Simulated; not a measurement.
# Glassy CaAl2SiO6 (160 atoms): from LDA to hybrid functionals, part 2 of 2

What does exact exchange change in glassy CaAl2SiO6 (160 atoms)?

Kohn-Sham DFT, PBE, PAW (set soft_2), plane waves.

The cell: 32 Al, 16 Ca, 96 O and 16 Si. The quench rate of 20 K/ps is orders of magnitude faster than experiment. The starting topology of bonds comes from the classical model. The Brillouin zone is sampled at Γ only, in a cell whose shortest periodic width is 13 Å.

So far, density (g/cm³): step 11 (what the reference run shows) 2.90.

## (12) Local order

Bonds and neighbours are counted at the geometry of the runs.

Density 2.90 g/cm³, 12.50 Å³ an atom.

Pair distribution functions g(r), in bins of 0.2 Å:

```
r (Å)  total   O-O  O-Al  O-Ca   O-Si  Al-Al  Al-Ca
 1.40   0.03  0.00  0.00  0.00   0.24   0.00   0.00
 1.60   1.86  0.00  2.12  0.00  11.25   0.00   0.00
 1.80   2.02  0.00  7.83  0.00   1.21   0.00   0.00
 2.00   0.21  0.00  0.87  0.00   0.00   0.00   0.00
 2.20   0.14  0.00  0.22  0.71   0.00   0.00   0.00
 2.40   0.63  0.26  0.08  4.28   0.00   0.00   0.00
 2.60   1.33  2.86  0.16  2.05   0.00   0.45   0.00
 2.80   1.23  2.74  0.23  0.89   0.07   1.18   0.77
 3.00   0.97  1.41  0.32  0.12   0.34   2.62   1.88
 3.20   1.10  1.04  0.61  0.51   0.30   2.87   1.83
 3.40   0.94  0.87  0.73  0.58   1.12   2.15   1.35
 3.60   1.02  0.61  1.33  0.72   1.41   0.72   2.79
 3.80   1.04  0.70  1.49  1.00   1.36   0.42   1.72
 4.00   0.97  0.56  1.30  0.99   1.88   0.58   0.59
 4.20   1.06  0.64  1.67  1.35   1.34   0.45   0.54
 4.40   1.08  0.80  1.60  1.20   1.34   0.39   0.73
 4.60   1.00  1.03  0.91  1.16   1.08   1.10   0.37
 4.80   1.02  1.23  0.88  1.24   0.70   0.61   0.74
 5.00   1.08  1.28  0.83  1.31   0.87   0.82   0.81
 5.20   0.99  1.39  0.68  0.83   0.59   1.14   0.74
 5.40   0.93  1.18  0.67  0.84   0.71   1.22   0.63
 5.60   0.92  1.04  0.72  0.63   0.94   1.54   0.89
 5.80   0.97  1.03  0.78  0.80   1.06   0.97   1.47
 6.00   1.02  0.84  1.11  0.92   1.05   1.33   1.84
 6.20   0.97  0.81  1.27  0.93   0.96   0.69   1.17
```

Bonds by pair of elements; cutoffs follow the first minimum of g(r), held within bounds set by covalent radii, and pairs that aren't listed don't count as bonded:

| pair A-B | cutoff (Å) | bonds | mean length (Å) | spread (Å) | shortest (Å) | B about A | A about B |
| --- | --- | --- | --- | --- | --- | --- | --- |
| O-Al | 2.33 | 136 | 1.80 | 0.109 | 1.65 | 1.42 | 4.25 |
| O-Ca | 2.98 | 94 | 2.48 | 0.157 | 2.22 | 0.979 | 5.88 |
| O-Si | 2.12 | 64 | 1.62 | 0.06 | 1.49 | 0.667 | 4 |

How many atoms have how many bonded neighbours:

```
element  mean   2   3   4  5   6  7
     Al  4.25   0   0  27  2   3  0
     Ca  5.88   0   0   0  3  12  1
      O  3.06  17  56  23  0   0  0
     Si     4   0   0  16  0   0  0
```

Oxygen atoms by the number of network formers (Si, P, Ge, B, Al, As, Ga) bound to them:

| network formers bound to O | O atoms | per cent |
| --- | --- | --- |
| 0 | 0 | 0 |
| 1 | 12 | 12.5 |
| 2 | 65 | 67.7 |
| 3 | 18 | 18.8 |
| 4 | 1 | 1 |

Network units: each former by its oxygen neighbours and how many of them bridge to another former:

```
former  O neighbours  bridging O  atoms
    Si             4           3      5
    Si             4           4     11
    Al             4           2      1
    Al             4           3      5
    Al             4           4     21
    Al             5           5      2
    Al             6           6      3
```

Rings of the network by King's shortest-path rule, up to 12 atoms, one path for each pair of neighbours; H, halogens, alkali and alkaline-earth atoms are left out, and the last column divides by all other atoms, bonded or not:

| ring size (atoms) | rings | per network atom |
| --- | --- | --- |
| 4 | 9 | 0.062 |
| 6 | 17 | 0.118 |
| 8 | 35 | 0.243 |
| 10 | 26 | 0.181 |
| 12 | 33 | 0.229 |

First main peaks of g(r), for some of the pairs, lie near 2.7 Å (O-O), 1.8 Å (O-Al), 2.4 Å (O-Ca), 1.6 Å (O-Si) and 3.2 Å (Al-Al). With the cutoffs above, 84 % of Al atoms have 4, 75 % of Ca atoms have 6, 58 % of O atoms have 3 and all Si atoms have 4 bonded neighbours. 68 % of the oxygens bridge two formers (Si and Al) and 12 % are non-bridging; 19 % join three; 1 % join four. The commonest Al unit has 4 oxygens, 4 of them shared with other formers (21 of 32 atoms). Rings of 8 atoms are the most common (29 % of those counted); sizes run from 4 to 12, where the search stops.

A closer look about O128, which has 4 bonded neighbours where the commonest count for O is 3: 16 atoms, nearest first, numbered in the order of the input, with positions taken from that point.

```csv
atom,x,y,z,distance (Å),bonds,Löwdin charge (e),Fx,Fy,Fz (eV/Å)
O128,0.00,0.00,0.00,0.00,4,-0.86,0.10,-0.25,0.09
Si154,1.64,-0.15,-0.42,1.69,4,1.69,-4.66,1.59,-1.89
Al9,-1.61,0.57,0.70,1.84,4,1.21,0.60,1.26,-0.02
O87,2.08,1.42,-0.41,2.55,4,-0.93,0.92,1.18,0.85
O131,1.68,-0.98,-1.78,2.63,3,-0.85,0.10,-1.08,-1.55
O122,-2.26,1.40,-0.66,2.74,2,-0.85,-0.05,-0.80,-0.06
O95,2.59,-0.82,0.59,2.78,4,-0.90,2.88,-1.64,3.31
Ca48,-0.69,-1.77,-2.06,2.80,6,1.82,1.19,0.67,-0.37
O119,0.21,-0.97,2.75,2.93,3,-0.98,1.04,3.78,0.67
Ca44,0.40,2.75,0.93,2.93,6,1.79,-0.61,0.09,0.91
O115,-2.53,-0.64,1.42,2.97,3,-0.87,-0.98,-1.05,-0.20
O55,-1.64,1.94,1.92,3.18,4,-0.97,1.67,-0.94,0.35
O77,-1.01,-3.05,1.42,3.51,2,-0.84,-0.99,0.46,-1.53
Si147,-0.11,-2.46,2.57,3.56,4,1.69,0.57,-3.16,-0.31
Al12,1.84,2.52,-1.81,3.61,4,1.29,-0.49,-2.28,-1.37
O88,1.43,1.48,-3.02,3.65,2,-0.91,-0.12,-1.05,-0.46
```

The column of bonds counts only the pairs O-Al within 2.33 Å, O-Ca within 2.98 Å, O-Si within 2.12 Å; other neighbours, such as metal atoms beside each other in a compound, aren't counted, and periodic images can show an atom twice.

## (13) Summary of results

```
free energy per atom                             : -694.5477 eV/atom
pressure                                         : 5.523 GPa
r.m.s. force component                           : 1.234 eV/Å
gap (highest filled to lowest empty level) : 3.131 eV
wall time of the 8 DFT runs                      : 5.4 min
```

In words: In order of size, the gap is 2.96 eV (LDA), 3.04 eV (PBEsol), 3.13 eV (PBE), 3.64 eV (r2SCAN), 4.67 eV (HSE06), 5.05 eV (B3LYP) and 5.42 eV (PBE0). Scf.occupations.method = "tetrahedron" and scf.occupations.width removed had no effect here: forces stay within 0.002 meV/Å and the energy within 0.002 meV/atom. Among the changes of functional, dispersion, potentials or spin set against this reference, functional B3LYP moves the forces most, by 146 meV/Å r.m.s. (12 %). The gap changes by +1.54 eV with HSE06.

Filled and empty levels are parted by 3.13 eV (at Γ alone); a semilocal functional tends to put such gaps too low. In a disordered cell it changes from sample to sample, and tail or defect levels can set it. With the cutoffs above, 84 % of Al atoms have 4, 75 % of Ca atoms have 6, 58 % of O atoms have 3 and all Si atoms have 4 bonded neighbours. 68 % of the oxygens bridge two formers (Si and Al) and 12 % are non-bridging; 19 % join three; 1 % join four.

Caveats: The force components of 1.2 eV/Å r.m.s. come partly from thermal motion and partly from the difference between the classical potential and DFT. The stress is far from hydrostatic: its diagonal is 7.8, 6.5, 2.3 GPa, compression counted positive. The pressure of 5.5 GPa is that of one thermal frame, in which the classical model's bond lengths enter as well as the volume, without the kinetic term.

Against the measurements quoted at the start:

```csv
quantity,measured,this cell,difference,method of the measurement
nearest Si–O distance,1.6 Å,1.61 Å,+0.6 %,"high-energy XRD, Gaussian fit to PDF"
nearest Al–O distance,1.75 Å,1.77 Å,+1.1 %,"high-energy XRD, Gaussian fit to PDF"
number of O about Al,3.95,4.25,+7.6 %,"high-energy XRD, Gaussian fit to PDF"
nearest Ca–O distance,2.34 Å,2.4 Å,+2.6 %,"high-energy XRD, Gaussian fit to PDF"
number of O about Ca,5.3,5.88,+10.8 %,"high-energy XRD, Gaussian fit to PDF"
```

The cell differs from the measured distances by up to 2.6 % and neighbour counts by up to 10.8 %. Distances of this cell are positions of the first main peak of g(r), or bond means where the peak is narrow; means over all bonds within a cutoff lie farther out for broad shells. The network comes from the model that made the cell; DFT did not move the atoms, so distances and counts test that model. Our coordination numbers hang on a cutoff, and experiments count neighbours in their own ways.

Wall times in the study that this comes from, which may hold more runs than are used here (SCF and DOS, CaAl2SiO6, 160 atoms, k-mesh 1×1×1), all on 1 × NVIDIA H100 80GB HBM3 with 6 threads of AMD EPYC 7R13 (Zen 3), shared host:

| level | cutoff | runs | wall time |
| --- | --- | --- | --- |
| PBE | 420 eV | 2 | 4.9 to 5.9 s each |
| HSE06 | 420 eV | 1 | 93 s |
| r2SCAN | 500 eV | 1 | 6 s |
| LDA | 420 eV | 1 | 3.8 s |
| PBE0 | 420 eV | 1 | 98 s |
| PBEsol | 420 eV | 1 | 6.1 s |
| B3LYP | 420 eV | 1 | 1.7 min |

[Logs are printed without paths, hosts, clocks, repeated set-up lines and the standing remarks that a program may print on its own settings, such as how far it seeks lower states.]

[Hosts, paths, dates, database ids (printed as entryN), source tags and the programs' standing remarks are cut or masked in the printed files.]
